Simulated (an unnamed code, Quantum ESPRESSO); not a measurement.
# Fowler-Nordheim slope, current and apparent tunnelling mass for LiH along [001]

A tunnelling mass is usually read from the slope of a Fowler-Nordheim plot and then reused for other contacts. I want to know whether, for a rock-salt LiH film, that mass would be the band mass at the conduction edge. I work out the slope and the current by hand with a parabolic band, then check them against the computed evanescent branch.

The direct gap of LiH lies at X. The X point on the film normal projects onto zero parallel momentum, and with a repeat length a along the normal it folds to the zone centre. The other two X valleys project to large parallel momentum and are outside this estimate.

| quantity | symbol | value | unit | origin |
| --- | --- | --- | --- | --- |
| gap between the two band edges, from the levels of the ground-state run; both lie at this parallel wavevector | E_g | 2.984 | eV | computed [1] |
| energy above the conduction edge of a propagating state of the lightest conduction band | δ_c | 0.2362 | eV | computed [2] |
| its wavevector along the normal, counted from the extremum at the zone centre | k_c | 0.08845 | 1/Å | computed [2] |
| barrier: conduction edge above the injecting Fermi level | Φ | 1.374 | eV | chosen condition |
| field in the film | F | 1.6 | MV/cm | chosen condition |
| smallest decay constant among the other parallel wavevectors computed, at (0.25, 0), 1.37 eV under this conduction edge | κ_other | 0.297 | 1/Å | computed [2] |
| decay constant of the branch treated, same energy | κ_this | 0.159 | 1/Å | computed [2] |

[1] Computed: Quantum ESPRESSO 7.5, plane-wave DFT, PBE, PseudoDojo norm-conserving pseudopotentials.

[2] Computed: Quantum ESPRESSO 7.5, complex band structure by pwcond; plane-wave DFT, PBE, PseudoDojo norm-conserving pseudopotentials.

Constants: ħ^2/2m_0 = 3.81 eV Å²; e = 1.6022×10⁻¹⁹ C; h = 6.6261×10⁻³⁴ J s.

The band data are computed, at a fixed lattice constant of 4.0 Å without relaxation. The barrier is my choice; a real electrode would set it through its band offset. At this depth the branch treated decays at 0.159 Å⁻¹, against 0.297 Å⁻¹ for the slowest of the other parallel wavevectors computed, so I keep this branch alone.

## Mass at the edge

My propagating state lies well above the edge, where the band is no longer parabolic. I take the two-band form, in which conduction and valence bands repel each other:

ħ²k²/2m_c = δ(1 + δ/E_g)

Solved for the mass in units of m₀:

m_c = (ħ²/2m₀) k_c² / [δ_c(1 + δ_c/E_g)]

m_c = 3.810 × 0.08845² / [0.2362 × (1 + 0.2362/2.984)] = 0.02981/0.2549 = 0.1169 m₀

## The triangle and its slope

The field tilts the conduction edge, so the barrier is Φ − eFz and ends at w = Φ/eF. I leave out the image force, which would lower the barrier and raise the current. With 1 V/Å = 100 MV/cm,

w = 1.374/1.600 × 100 = 85.9 Å

The film must be thicker than this, about twenty lattice constants; otherwise the electron crosses a trapezoid directly.

In the WKB approximation the transmission is exp(−2∫κ dz). Since the depth ε below the edge changes linearly with z, the exponent becomes

2∫κ dz = (2/eF) ∫₀^Φ κ(ε) dε

Now comes the approximation under test: I let the parabola hold all the way down, κ = √(2m_c ε)/ħ. The exponent is then B/F, with

B = 4√(2m_c) Φ^(3/2) / (3ħe)

B = (4/3) × √(0.1169/3.810) × 1.374^(3/2) × 100 = 0.2336 × 1.374^(3/2) × 100 = 37.62 MV/cm

## The current

For the supply I take a free-electron metal at zero temperature, which drops the thermal tail and so underrates the current. I also let the barrier depend only on the normal energy in the metal, which amounts to giving the film a transverse mass m₀. With s the normal energy below the Fermi level, and the exponent expanded to first order in s,

J = (4πe m₀/h³) exp(−B/F) ∫₀^∞ s exp(−s/d) ds = (4πe m₀ d²/h³) exp(−B/F)

d = eF/[2κ(Φ)]

The parabolic κ(Φ) turns this into J = AF² exp(−B/F), with

A = e³m₀/(8πh m_c Φ)

Writing Φ in volts cancels one factor of e:

A = (1.6022×10⁻¹⁹)² / [8π × 6.6261×10⁻³⁴ × 1.374 × 0.1169] = 9.597×10⁻⁶ A/V²

With the field in V/cm,

J = 9.597×10⁻⁶ × (1.600×10⁶)² × exp(−37.62/1.600)

J = 9.597×10⁻⁶ × (1.600×10⁶)² × 6.147×10⁻¹¹ = 0.00151 A/cm²

The prefactor also assumes an emitter that matches the symmetry and parallel momentum of the branch. I trust it only to a factor of a few.

## The computed branch in place of the parabola

The computed evanescent branch under the conduction edge (computed: Quantum ESPRESSO 7.5, complex band structure by pwcond; plane-wave DFT, PBE, PseudoDojo norm-conserving pseudopotentials):

| depth below the edge (eV) | κ (1/Å) |
| --- | --- |
| 0.2240 | 0.08100 |
| 0.4540 | 0.1110 |
| 0.6840 | 0.1310 |
| 0.9140 | 0.1450 |
| 1.144 | 0.1540 |
| 1.374 | 0.1590 |

The WKB integral needs only the area under this curve. I use trapezoids between the points. From the edge to the first point, where κ rises as a square root, I take two thirds of κ times the depth. The area is 0.1641 eV/Å, and

B_ref = 2I_ref/e = 2 × 0.1641 × 100 = 32.82 MV/cm

The exponent is still proportional to 1/F, whatever the shape of κ(ε). The plot therefore stays straight, and its straightness is no evidence for a parabolic band. A parabolic fit with Φ known would return

m_app = m_c(B_ref/B)² = 0.1169 × (32.82/37.62)² = 0.0890 m₀

For the current I first keep the same prefactor:

J_ref = 9.597×10⁻⁶ × (1.600×10⁶)² × exp(−32.82/1.600) = 0.0303 A/cm²

| quantity | model | reference value | unit | model less reference |
| --- | --- | --- | --- | --- |
| Fowler-Nordheim slope; reference: WKB over the computed branch | 37.62 | 32.82 (a) | MV/cm | +4.80 (+14.6 %) |
| current density; reference: the same prefactor with the slope of the computed branch | 0.00151 | 0.0303 (a) | A/cm² | −0.0288 (factor 0.050) |

(a) Full calculation, as in [2].

## Weighing the miss

The parabola puts the slope 4.80 MV/cm too high. The obvious suspect is the valence band, which bends the branch down. Below the edge the two-band form reads

κ² = (2m_c/ħ²) ε(1 − ε/E_g)

Expanding the root and integrating lowers B by the fraction 3Φ/(10E_g) to first order. Φ is a little under half the gap, so this is about 14 %, and the higher terms bring it to about 15 %. The computed branch lies about 13 % below the parabola. The bending thus explains the whole miss and slightly overshoots it.

The small remainder has the other sign. Trapezoids under a concave curve make the reference low by less than one per cent, which widens the remainder slightly. A mismatch between the energy scales of the two runs isn't the cause: states close to both band edges show that the scales agree to within 1 meV. In the full calculation the valence band is heavier along the normal than the conduction band, by roughly 30 %, whereas the two-band form makes the two masses equal. Towards midgap the branch therefore decays somewhat faster than that form allows.

In the current the same miss is magnified: divided by the field it is about 3.0 in the exponent, a factor of about 20. The reference itself is also too low, because d contains κ at the Fermi level. The parabola gives about 0.21 Å⁻¹ there and the computed branch 0.159 Å⁻¹, so a consistent prefactor would be larger by roughly 1.7. The computed band then implies about 0.05 A/cm², before the doubt about the emitter.

The fitted mass is therefore not the edge mass but about a quarter below it, and it falls further as the barrier gets higher. It also depends on the barrier assumed: at a given slope it goes as Φ⁻³, so one per cent in Φ costs three per cent in mass.

For a real film the functional matters more than the parabola. PBE typically makes the gap of an ionic insulator too small by a third or more. With Φ fixed and the coupling between the two bands unchanged, the two-band mass grows in proportion to the gap, and the bending weakens. A gap half as large again would raise the slope by some 20 to 30 % and cut the current by two to three orders of magnitude. I would keep the finding that the fitted mass lies below the edge mass, and treat the current as an upper-side estimate as far as the gap is concerned.

Wall times in the study that this comes from, which may hold more runs than are used here (PBE, LiH, 4 atoms), on shared hosts:

| program | run | k-mesh | cutoff | hardware | wall time |
| --- | --- | --- | --- | --- | --- |
| unnamed code | SCF and transmission | 8×8×6 | 420 eV | 2 threads of Arm Neoverse V1 | 2.8 s |

Each time is that of one step. Some steps read the files of earlier runs, which need not all be listed here.
